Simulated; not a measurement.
# Simulated STM of Cr monolayer on Ru(0001), started ferromagnetic, part 3 of 4

What would an STM show on Cr monolayer on Ru(0001), started ferromagnetic at several biases?

Plane-wave DFT, PBE, built-in PAW (the session's first sound run).

So far, work function, upper face (eV): step 2 (relaxing the slab) 4.69.

## Step 3: Images and spectra (continued)

Level of this step: plane-wave DFT, PBE, built-in PAW; Tersoff-Hamann images.

Spin polarisation of the vacuum states at 4 A against energy, zero at the Fermi level:

| energy (eV) | mean over the cell | over the first top atom | over the second top atom | over Cr (atom 9) | over Ru (atom 7) |
| --- | --- | --- | --- | --- | --- |
| -1.90 | 3.2e-5 | 3.2e-5 | 3.2e-5 | 3.2e-5 | 3.2e-5 |
| -1.70 | 3.5e-5 | 3.5e-5 | 3.5e-5 | 3.5e-5 | 3.4e-5 |
| -1.50 | 3.7e-5 | 3.7e-5 | 3.7e-5 | 3.7e-5 | 3.6e-5 |
| -1.30 | 4.2e-5 | 4.2e-5 | 4.2e-5 | 4.2e-5 | 4.1e-5 |
| -1.10 | 4.2e-5 | 4.2e-5 | 4.2e-5 | 4.2e-5 | 4.1e-5 |
| -0.90 | 3.5e-5 | 3.7e-5 | 3.7e-5 | 3.7e-5 | 3.5e-5 |
| -0.70 | 1.9e-5 | 2.0e-5 | 2.0e-5 | 2.0e-5 | 1.8e-5 |
| -0.50 | 4.6e-5 | 4.7e-5 | 4.7e-5 | 4.7e-5 | 4.4e-5 |
| -0.30 | 7.3e-5 | 7.5e-5 | 7.5e-5 | 7.5e-5 | 7.0e-5 |
| -0.10 | -1.6e-5 | -1.6e-5 | -1.6e-5 | -1.6e-5 | -1.7e-5 |
| 0.10 | -1.9e-5 | -1.9e-5 | -1.9e-5 | -1.9e-5 | -1.9e-5 |
| 0.30 | 3.4e-6 | 3.8e-6 | 3.8e-6 | 3.8e-6 | 2.3e-6 |
| 0.50 | -3.5e-5 | -3.3e-5 | -3.3e-5 | -3.3e-5 | -3.6e-5 |
| 0.70 | -8.1e-6 | -7.7e-6 | -7.7e-6 | -7.7e-6 | -9.0e-6 |
| 0.90 | -1.3e-6 | -4.5e-7 | -4.5e-7 | -4.5e-7 | -2.1e-6 |
| 1.10 | 4.7e-6 | 5.5e-6 | 5.5e-6 | 5.5e-6 | 3.7e-6 |
| 1.30 | 4.9e-6 | 5.3e-6 | 5.3e-6 | 5.3e-6 | 4.1e-6 |
| 1.50 | -1.4e-6 | 3.4e-7 | 3.4e-7 | 3.4e-7 | -2.9e-6 |
| 1.70 | -2.4e-6 | -4.9e-6 | -4.9e-6 | -4.9e-6 | -2.0e-6 |
| 1.90 | 6.2e-6 | 5.9e-6 | 5.9e-6 | 5.9e-6 | 5.7e-6 |

States from 0 to 0.7 eV. Table of planar mean of the window's density by height over the top atom:

| height over the top atom (Å) | planar mean of the window's density (e/Å³) |
| --- | --- |
| 1.50 | 0.0129 |
| 1.75 | 0.00860 |
| 2.00 | 0.00554 |
| 2.25 | 0.00349 |
| 2.50 | 0.00216 |
| 2.75 | 0.00132 |
| 3.00 | 8.0e-4 |
| 3.25 | 4.9e-4 |
| 3.50 | 2.9e-4 |
| 3.75 | 1.7e-4 |
| 4.00 | 1.0e-4 |
| 4.25 | 6.0e-5 |
| 4.50 | 3.5e-5 |
| 4.75 | 2.0e-5 |
| 5.00 | 1.2e-5 |
| 5.25 | 6.9e-6 |
| 5.50 | 4.0e-6 |
| 5.75 | 2.3e-6 |
| 6.00 | 1.3e-6 |
| 6.25 | 7.6e-7 |
| 6.50 | 4.4e-7 |
| 6.75 | 2.5e-7 |
| 7.00 | 1.5e-7 |

Projected DOS per atom over height of the atomic layer and energy from the Fermi level. Layers: Ru2 Ru2 Ru2 Ru2 Cr2 from below.

Values in states/eV, 22 rows by 5 columns, each cell a mean:
```
0.21 0.21 0.22 0.25 0.25
0.22 0.21 0.21 0.26 0.30
0.25 0.23 0.24 0.29 0.37
0.26 0.21 0.22 0.29 0.52
0.38 0.32 0.50 1.17 1.99
0.87 0.98 1.27 1.65 2.71
1.36 1.92 1.69 1.28 2.47
1.40 1.31 1.10 0.89 1.84
1.79 1.40 1.20 0.70 1.51
1.25 0.91 0.82 0.61 1.50
1.31 0.72 0.93 1.04 3.91
1.58 0.74 1.10 1.23 2.82
1.54 0.99 1.25 1.17 1.13
1.74 1.03 1.22 1.46 0.80
2.56 1.63 1.68 1.22 1.01
1.71 1.66 1.84 1.41 0.85
1.37 1.31 1.39 1.62 0.78
0.94 0.96 1.06 1.26 0.47
1.40 1.28 1.25 1.37 0.45
1.14 1.27 1.23 1.67 0.36
1.02 1.32 1.17 1.89 0.58
1.20 1.31 0.97 1.50 0.32
```
Columns: height of the atomic layer (Å) from 8.5 to 17.0 (not evenly spaced); rows upwards: energy from the Fermi level (eV) from -4.97 to 3.92.

Band density in the ca plane at fractional y = 0.000, with atoms of Ru and Cr within 0.2 Å of it.

Values in Å⁻³, 8 rows by 16 columns, each cell a mean:
```
0.06 0.02 0.00 0.00 0.03 0.02 0.00 0.00 0.05 0.09 0.01 0.00 0.00 0.00 0.00 0.00
0.01 0.00 0.01 0.01 0.01 0.01 0.01 0.01 0.01 0.02 0.01 0.00 0.00 0.00 0.00 0.00
0.02 0.01 0.01 0.01 0.01 0.01 0.00 0.01 0.01 0.02 0.01 0.00 0.00 0.00 0.00 0.00
0.07 0.03 0.00 0.00 0.04 0.03 0.00 0.00 0.08 0.14 0.01 0.00 0.00 0.00 0.00 0.00
0.06 0.02 0.00 0.00 0.03 0.02 0.00 0.00 0.05 0.09 0.01 0.00 0.00 0.00 0.00 0.00
0.01 0.00 0.01 0.01 0.01 0.01 0.01 0.01 0.01 0.02 0.01 0.00 0.00 0.00 0.00 0.00
0.02 0.01 0.01 0.01 0.01 0.01 0.00 0.01 0.01 0.03 0.01 0.00 0.00 0.00 0.00 0.00
0.07 0.03 0.00 0.00 0.04 0.03 0.00 0.00 0.08 0.14 0.01 0.00 0.00 0.00 0.00 0.00
```
Columns run along c (16.0 Å, from fractional 0.31 to 0.94 of the cell), rows up along a (5.4 Å). Atoms in or near the plane, at fractional coordinates: Ru at (0.33, 0.00), Ru at (0.33, 0.50), Ru at (0.50, 0.00), Ru at (0.50, 0.50), Cr at (0.67, 0.00), Cr at (0.67, 0.50).

Band density in the ca plane at fractional y = 0.000, with atoms of Ru and Cr within 0.2 Å of it.

Ten steps, logarithmic in the rise over the least value, from '0' (0.0 Å⁻³) to '9' (2.3 Å⁻³), each cell a mean:
```
55542000001355531111123689742100000000000000
34431011111234321112222466532100000000000000
22211122211112110123322234332100000000000000
11110123211011110123321223332100000000000000
33321112211123211122222345432100000000000000
45542001101345431111123578632100000000000000
56652000001355531100123699742100000000000000
55542001001355531111123689742100000000000000
44431011111234321112222466532100000000000000
22211122211112110123322234332100000000000000
11110123211011110123321223332100000000000000
33321112211123211122222345432100000000000000
45542001101345431111123577632100000000000000
56652000001355531100123799742100000000000000
```
Columns run along c (16.0 Å, from fractional 0.31 to 0.94 of the cell), rows up along a (5.4 Å). Atoms in or near the plane, at fractional coordinates: Ru at (0.33, 0.00), Ru at (0.33, 0.50), Ru at (0.50, 0.00), Ru at (0.50, 0.50), Cr at (0.67, 0.00), Cr at (0.67, 0.50).

Band density in the ca plane at fractional y = 0.000, with atoms of Ru and Cr within 0.2 Å of it.

Ten steps, logarithmic in the rise over the least value, from '0' (0.0 Å⁻³) to '9' (3.2 Å⁻³), each cell a mean:
```
66653111112466642111123689742100000000000000
45542122212345431122223466532100000000000000
33221123321122221234332234332100000000000000
22211134321122211234432223332100000000000000
34432123221234321233322345432100000000000000
56652111112455542112223578632100000000000000
67753101112466642111123699742100000000000000
66653111112456542111123689742100000000000000
45542122212345431122223466532100000000000000
33221123321123221234332234332100000000000000
22211134321122211234432223332100000000000000
34432123221234321233322344432100000000000000
56652111112455542112223577632100000000000000
67753101112466642111123799742100000000000000
```
Columns run along c (16.0 Å, from fractional 0.31 to 0.94 of the cell), rows up along a (5.4 Å). Atoms in or near the plane, at fractional coordinates: Ru at (0.33, 0.00), Ru at (0.33, 0.50), Ru at (0.50, 0.00), Ru at (0.50, 0.50), Cr at (0.67, 0.00), Cr at (0.67, 0.50).

By hand: a state at energy E under a flat barrier decays with κ = 0.512 √(barrier in eV) Å⁻¹. For the window at +0.2 V the mean barrier is 4.71 − (+0.10) = 4.61 eV, so κ = 1.10 Å⁻¹ for states at the zone centre; the fit gives 1.08 Å⁻¹. The two agree.

Over the biases and setpoints the corrugation runs from 9.9e-4 to 0.066 Å.

## Step 4: A changed input

A run with a changed input: it repeats the earlier run that gave the images with kpoints.mp_grid.grid from [12, 24, 1] to [3, 6, 1]; its output block differs too.

input.yaml reads:

```yaml
crystal:
  lattice:
    - [5.4, 0.0, 0.0]
    - [1.35, 2.3382685902, 0.0]
    - [0.0, 0.0, 25.4920843836]
  atoms:
    - { symbol: Ru, position: [0.0, 0.0, 0.3334368376] }
    - { symbol: Ru, position: [0.5, 0.0, 0.3334368376] }
    - { symbol: Ru, position: [0.33333333, 0.66666667, 0.4173217003] }
    - { symbol: Ru, position: [0.83333333, 0.66666667, 0.4173217003] }
    - { symbol: Ru, position: [-5.7e-09, 5.7e-09, 0.500725299] }
    - { symbol: Ru, position: [0.4999999943, 5.7e-09, 0.500725299] }
    - { symbol: Ru, position: [0.33333333, 0.66666667, 0.5888069229] }
    - { symbol: Ru, position: [0.83333333, 0.66666667, 0.5888069229] }
    - { symbol: Cr, position: [-4.9e-09, 4.9e-09, 0.6657574141], spin: 3.0 }
    - { symbol: Cr, position: [0.4999999951, 4.9e-09, 0.6657574141], spin: 3.0 }
magnetization:
  spin_polarized: true
kpoints:
  mp_grid: { grid: [3, 6, 1] }
hamiltonian:
  xc: pbe
scf:
  occupations: { method: fermi_dirac, width: 0.05 }
  convergence: { dr2_threshold: 1.0e-09 }
  n_extra_bands: 22
efield:
  axis: 3
  dipole_correction: true
  ramp_position: 0.97
  ramp_width: 0.06
output:
  band_densities: [{ e_range: [-0.7, 0] }, { e_range: [0, 0.7] }]
  write_potential: true
  write_density: true
  volumetric_format: npy
```

Launch:

```
$ dft run input.yaml --threads 4 --pin off --max-ram 6144MiB --backend cpu --events-out ev --progress --plain --runs-dir out
```

Numbers of over 12 decimals in the logs are rounded to 6 here.

Output:

```text
[...]
Crystal: 10 atoms, lattice volume = 321.880 Å³
Basis set: ecut = 420 eV, 6291 PW (Γ)
Bands: 100, of which v1, the nominal top of the filled ones, is band 78 counted from 1 (77 counted from 0)
Symmetry: 4 space group operations
k-points: 8 of 18 (time reversal used)
[...]
Starting moments: Σ|m| = 6 μB on 2 of 10 sites
[...]
SCF iter   1: F=—  HF=-53790.127776 eV  |F-HF|=—  |Δ(HF+E_count)|=         —  Δρ=8.45e-2 (↑8.45e-2 ↓4.73e-2)  dr2=5.15e1  dr2_m=7.74e0  M=1.011 μB ∫|m|=1.827 μB  β_m=0.36  ethr=3.10e-3  p=-0.000 e·Å  D=-7.69e-7 V/Å  ΔV_dip=0.00 eV  dr2_dipole=5.57e0  V_vac-E_F(+/−)=6.00/6.00 eV  ⟨swp⟩=7.9  Hψ=6609  notcnv=0  defer=20
[...]
SCF iter  21: F=-53779.914537 eV  HF=-53779.914537 eV  |F-HF|=5.60e-10  |Δ(HF+E_count)|=  2.04e-10  Δρ=1.40e-7 (↑1.40e-7 ↓1.31e-7)  dr2=5.44e-10  dr2_m=4.16e-12  M=0.324 μB ∫|m|=0.493 μB  ethr=1.00e-12  p=0.015 e·Å  D=8.29e-3 V/Å  ΔV_dip=-0.21 eV  dr2_dipole=5.28e-11  V_vac-E_F(+/−)=4.76/4.97 eV  ⟨swp⟩=1.7  Hψ=4511  notcnv=0
SCF 1 converged in 21 iterations: F = -53779.914537 eV  dr2 = 5.44e-10
[...]
Symmetry: 2 space group operations
[...]
SCF iter  15: F=-53780.047655 eV  HF=-53780.047655 eV  |F-HF|=2.55e-10  |Δ(HF+E_count)|=  1.75e-10  Δρ=3.38e-8 (↑3.38e-8 ↓3.38e-8)  dr2=2.02e-10  dr2_m=1.00e-14  M=0.000 μB ∫|m|=4.643 μB  ethr=1.00e-12  p=0.017 e·Å  D=9.79e-3 V/Å  ΔV_dip=-0.25 eV  dr2_dipole=3.02e-11  V_vac-E_F(+/−)=4.70/4.95 eV  ⟨swp⟩=1.0  Hψ=3264  notcnv=0
SCF 2 converged in 15 iterations: F = -53780.047655 eV  dr2 = 2.02e-10
[...]
SCF iter   2: F=-53780.047655 eV  HF=-53780.047655 eV  |F-HF|=5.09e-11  |Δ(HF+E_count)|=    0.00e0  Δρ=1.37e-8 (↑1.37e-8 ↓1.37e-8)  dr2=3.49e-11  dr2_m=2.16e-15  M=0.000 μB ∫|m|=4.643 μB  ethr=1.00e-12  p=0.017 e·Å  D=9.79e-3 V/Å  ΔV_dip=-0.25 eV  dr2_dipole=3.23e-12  V_vac-E_F(+/−)=4.70/4.95 eV  ⟨swp⟩=5.9  Hψ=2363  notcnv=0
SCF 3 converged in 2 iterations: F = -53780.047655 eV  dr2 = 3.49e-11
[...]
Starting moments: Σ|m| = 34 μB on 10 of 10 sites
SCF iter   1: F=—  HF=-53777.014022 eV  |F-HF|=—  |Δ(HF+E_count)|=         —  Δρ=1.45e-1 (↑1.45e-1 ↓8.53e-2)  dr2=1.11e2  dr2_m=3.53e1  M=9.745 μB ∫|m|=14.066 μB  β_m=0.30  ethr=3.10e-3  p=-0.000 e·Å  D=-7.69e-7 V/Å  ΔV_dip=0.00 eV  dr2_dipole=3.04e1  V_vac-E_F(+/−)=5.84/5.84 eV  ⟨swp⟩=8.2  Hψ=7213  notcnv=0
[...]
SCF iter  42: F=-53779.914537 eV  HF=-53779.914537 eV  |F-HF|=2.04e-10  |Δ(HF+E_count)|=  1.09e-10  Δρ=6.12e-8 (↑6.12e-8 ↓4.94e-8)  dr2=9.03e-11  dr2_m=1.17e-12  M=0.324 μB ∫|m|=0.493 μB  ethr=1.00e-12  p=0.015 e·Å  D=8.29e-3 V/Å  ΔV_dip=-0.21 eV  dr2_dipole=4.29e-12  V_vac-E_F(+/−)=4.76/4.97 eV  ⟨swp⟩=1.5  Hψ=3520  notcnv=0
SCF 4 converged in 42 iterations: F = -53779.914537 eV  dr2 = 9.03e-11
[...]
SCF iter   2: F=—  HF=-53818.358037 eV  |F-HF|=—  |Δ(HF+E_count)|=    3.83e1  Δρ=1.22e-1 (↑1.22e-1 ↓1.22e-1)  dr2=4.21e3  dr2_m=2.65e0  M=0.000 μB ∫|m|=0.442 μB  ethr=6.41e-7  p=-0.460 e·Å  D=-2.58e-1 V/Å  ΔV_dip=6.59 eV  dr2_dipole=2.12e3  V_vac-E_F(+/−)=8.91/2.32 eV  ⟨swp⟩=1.6  Hψ=9486  notcnv=0
[...]
spin=Collinear: Resta preconditioning applied to the charge; magnetization (m = ρ↑ − ρ↓) channel mixes plain (no charge-response kernel on spin).
SCF iter   3: F=—  HF=-53780.566845 eV  |F-HF|=—  |Δ(HF+E_count)|=    3.78e1  Δρ=1.54e-2 (↑1.54e-2 ↓1.54e-2)  dr2=3.32e1  dr2_m=4.55e-2  M=0.000 μB ∫|m|=3.552 μB  ethr=9.94e-7  p=0.069 e·Å  D=3.87e-2 V/Å  ΔV_dip=-0.99 eV  dr2_dipole=2.48e-2  V_vac-E_F(+/−)=4.90/5.89 eV  ⟨swp⟩=1.1  Hψ=8142  notcnv=0
[...]
SCF iter   5: F=—  HF=-53780.047859 eV  |F-HF|=—  |Δ(HF+E_count)|=   4.30e-3  Δρ=4.19e-4 (↑4.19e-4 ↓4.19e-4)  dr2=8.90e-3  dr2_m=4.49e-5  M=0.000 μB ∫|m|=4.651 μB  ethr=6.41e-7  p=0.018 e·Å  D=1.03e-2 V/Å  ΔV_dip=-0.26 eV  dr2_dipole=5.18e-4  V_vac-E_F(+/−)=4.69/4.96 eV  ⟨swp⟩=1.0  Hψ=4056  notcnv=0
an SCF towards the filling of the open d shells in which the orbitals that avoid the neighbouring atoms hold both spins ahead of the others, with 2 of the crystal's symmetry operations given up, reached no lower state that the run goes on to. This is no proof of a minimum
WARN: the starting moments were not kept: 1 of 2 ended reversed and 1 kept their direction, counting a site from 0.1 of the cell's largest site moment. The largest reversed, site 9 (counted from 0, in the order of the report's site_moments_mub), started with +3.0 μB and closes at -1.9e0 μB in its sphere. The net magnetisation is 6.8e-8 μB in size, at most 0.1 of the 6 μB that the starting moments add up to as vectors [...]
[...]
SCF converged after 2 iterations
Stability not told: the SCF's own minimisation came to no verdict on its close; the lowest value that the minimisation read is 2.6e-1 (residual 6.1e-2): no lower mode is shown, and none is ruled out
Magnetization: 0.0000 μB (78.0000 up, 78.0000 down)
Absolute magnetization: 4.6432 μB (∫|ρ↑−ρ↓|, with the PAW one-centre terms)
[...]
Per-site moments (μB) at R_I (Å): [(0.021228, 1.091587), (-0.021228, 1.091587), (0.031395, 1.087502), (-0.031396, 1.087502), (-0.024293, 1.087502), (0.024293, 1.087502), (0.050724, 1.033556), (-0.050724, 1.033556), (1.859351, 1.033556), (-1.859351, 1.033556)]
Free energy (F): -53780.047655 eV
[...]
Internal energy: -53779.975749 eV  (E = F + TS)
E sigma→0 (E₀):  -53780.011702 eV
Entropy (-TS):   -0.071906 eV (-7.191 meV/atom)
Fermi energy:    6.599745 eV
Dipole field:    D = 0.009794 V/Å  (p = 0.017422 e·Å, saw-weighted, corrected)
Work function:   Φ+ = 4.7006 eV   Φ− = 4.9503 eV
[...]
--- Band table (eV; the first three rows and the last of 16) ---
  k-point 0 ↑: bands = [... 74 lower, 6.0061, 6.1713, 6.5127, 6.7284, 6.8794, 6.9470, 7.1482, 7.2396, ... 18 higher]
  k-point 1 ↑: bands = [... 74 lower, 5.6177, 5.7244, 5.9110, 6.0968, 6.2311, 6.3454, 6.5486, 6.8212, ... 18 higher]
  k-point 2 ↑: bands = [... 74 lower, 6.1166, 6.5040, 6.7866, 6.7936, 6.8326, 6.8707, 6.9964, 7.2191, ... 18 higher]
  k-point 7 ↓: bands = [... 74 lower, 5.7722, 5.8069, 5.9935, 6.2569, 6.3290, 6.5220, 6.7451, 6.8127, ... 18 higher]
--- Band densities, each state counted as filled ---
  window                                       electrons  max residual (eV)  cut levels
  e_range: [-0.7, 0]                 3.944444 + 3.944444             1.3e-6           0
  e_range: [0, 0.7]                  5.277778 + 5.277778             1.4e-6           0
```

The job ended after 5.5 min (4 threads of Arm Neoverse V2, shared host; peak memory 1.7 GiB; 21 min of CPU time).

| quantity | this run | earlier run | difference |
| --- | --- | --- | --- |
| work function, upper face (eV) | 4.701 | 4.709 | -0.0083 |
| work function, lower face (eV) | 4.950 | 5.079 | -0.13 |
| dipole along the normal (e·Å) | 0.01742 | 0.02579 | -0.0084 |
| decay constant at -0.7 V (Å⁻¹) | 1.153 | 1.141 | 0.012 |
| corrugation at -0.7 V, setpoint from 3 Å (Å) | 0.02569 | 0.05188 | -0.026 |
| corrugation at -0.7 V, setpoint from 3 Å, polarised tip (Å) | 0.1340 | 0.05188 | 0.082 |
| decay constant at +0.7 V (Å⁻¹) | 1.091 | 1.054 | 0.038 |
| corrugation at +0.7 V, setpoint from 3 Å (Å) | 0.02070 | 0.003737 | 0.017 |

What moves beyond 0.01 in its unit (for the dipole 0.5 % and 5e-5 e·Å, for corrugations under 0.1 Å a tenth of their size): dipole along the normal (-0.00837 e·Å), corrugation at -0.7 V, setpoint from 3 Å, polarised tip (+0.0822 Å), work function, lower face (-0.128 eV), corrugation at +0.7 V, setpoint from 3 Å (+0.017 Å) and corrugation at -0.7 V, setpoint from 3 Å (-0.0262 Å), among others.

The change shows in the results, which are not taken further.

[end of part 3 of 4]

[Logs are printed without paths, hosts, clocks, repeated set-up lines and the standing remarks that a program may print on its own settings, such as how far it seeks lower states.]

[Hosts, paths, dates, database ids (printed as entryN), source tags and the programs' standing remarks are cut or masked in the printed files.]
